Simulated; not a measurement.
# SnSe (model cell, started as wurtzite), mode at q = (0, -0.5, 0) of 22.0i cm⁻¹, pattern of space group no. 33: energy from the parent against largest atomic shift, fitted and tested on a withheld row

System: SnSe (model cell, started as wurtzite), mode at q = (0, -0.5, 0) of 22.0i cm⁻¹, pattern of space group no. 33, 4 Sn and 4 Se in the cell. Cell as run: a = 5.023, b = 5.993, c = 8.700 Å, angles 90.0, 90.0, 90.0°, 8 atoms. From the study “SnSe (model cell, started as wurtzite): a soft mode frozen in”.

Method: DFT PBEsol, scalar-relativistic, plane waves, PAW. Settings shared by all rows: cutoff 420 eV. Each path keeps the symmetry of its pattern, so a lower phase may lie along a pattern not tried. The volume moved by more than a tenth on the k mesh of the start, so the energy gain is rough. Spin-orbit coupling is left out, which can matter for the heavy elements here. The starting cell was built on a prototype and not taken from a measurement, so the phase need not exist.

The table, with one value held back:

| largest atomic shift (Å) | energy from the parent (meV/atom) |
| --- | --- |
| 0 | 0.00 |
| 0.04 | -0.09 |
| 0.08 | -0.34 |
| 0.14 | ? |
| 0.22 | -1.90 |
| 0.32 | -2.54 |
| 0.45 | -0.60 |
| 0.6 | 8.28 |

Q: Choose a law, fit it, and give the withheld energy from the parent (largest atomic shift = 0.14 Å).

**Law.** Measured from the parent, where it is zero, the energy is expanded in even powers of the amplitude, as for a mode whose two signs are alike. In symbols, E = c2 u² + c4 u⁴ + c6 u⁶, with energy from the parent in meV/atom.

**Fit.** Least squares on 6 rows gives c2 = -52.18, c4 = 287.447 and c6 = -218.389.

| largest atomic shift (Å) | computed | fit | computed − fit |
| --- | --- | --- | --- |
| 0.04 | -0.09 | -0.083 | -0.007 |
| 0.08 | -0.34 | -0.322 | -0.018 |
| 0.22 | -1.90 | -1.877 | -0.023 |
| 0.32 | -2.54 | -2.564 | 0.024 |
| 0.45 | -0.60 | -0.593 | -0.007 |
| 0.6 | 8.28 | 8.279 | 0.001 |

The quadratic term is negative, so the parent is unstable along this mode; the fit's minimum lies at u = 0.321 Å, 2.56 meV/atom down.

**Prediction.** At largest atomic shift = 0.14 Å the law predicts -0.914 meV/atom. The computed value is -0.94 meV/atom, 0.026 below the prediction. The row lies between fitted rows, so this is an interpolation. The miss is 1.6 times the rms residual of the fit, 0.016.

Wall times in the study that this comes from, which may hold more runs than are used here (PBEsol, SnSe, cutoff 420 eV), all on 4 threads of Arm Neoverse N1, shared host:

| run | atoms | k-mesh | q-mesh | runs | wall time |
| --- | --- | --- | --- | --- | --- |
| SCF | 4 | 6×6×4 | – | 2 | 5.2 to 5.4 s each |
| cell relaxation | 4 | 6×6×4 | – | 1 | 71 s |
| cell relaxation | 4 | 9×9×6 | – | 1 | 84 s |
| cell relaxation | 4 | 10×10×6 | – | 1 | 29 s |
| DFPT phonons | 4 | 10×10×6 | 2×2×1 | 1 | 6.5 min |
| SCF | 8 | 6×6×4 | – | 8 | 39 to 41 s each |

[Hosts, paths, dates, database ids (printed as entryN), source tags and the programs' standing remarks are cut or masked in the printed files.]
